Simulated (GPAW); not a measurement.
Entries from a set of simulations; values are calculated unless marked as measured.

```
! title: O/Ta(110) in an electric field
! method: GPAW, PAW setups; slab in vacuum (and 2 further levels or steps)
! program: GPAW 26.7.0
! settings of one run: mode pw, cutoff 500 eV, PBE, k mesh (12, 12), fermi-dirac smearing, smearing width 0.1 eV, nbands 160, dipole on, probe 5.8 Å
! cost: 9 runs, 2.8 h in all on 1 thread of Arm Neoverse V1, shared host (the runs of this entry)
! notes: A step this large can push the bands of the two faces into overlap; where that closed the gap, the step is pinned by the semilocal gap, which is too small. The in-plane lattice was kept as typed, which isn’t the functional’s own and leaves some strain; spin-orbit coupling and temperature are left out.
! work function, upper and lower face: 8.599 and 4.783 eV
! dipole along the normal: -0.164 e Å
! induced dipole per field: 0.487 e Å per V/Å
! out-of-plane polarisability per area, α/(ε0 A): 11.4 Å
CELL_PARAMETERS angstrom
2.34052 -1.65500 0.00000
2.34052 1.65500 0.00000
0.00000 0.00000 25.38157
ATOMIC_POSITIONS crystal
Ta 0.00000 0.00000 0.31519
Ta 0.50000 0.50000 0.40740
Ta 0.00000 0.00000 0.49866
Ta 0.50000 0.50000 0.59310
O 0.50000 0.50000 0.66125
```

[Logs are printed without paths, hosts, clocks, repeated set-up lines and the standing remarks that a program may print on its own settings, such as how far it seeks lower states.]

[Hosts, paths, dates, database ids (printed as entryN), source tags and the programs' standing remarks are cut or masked in the printed files.]
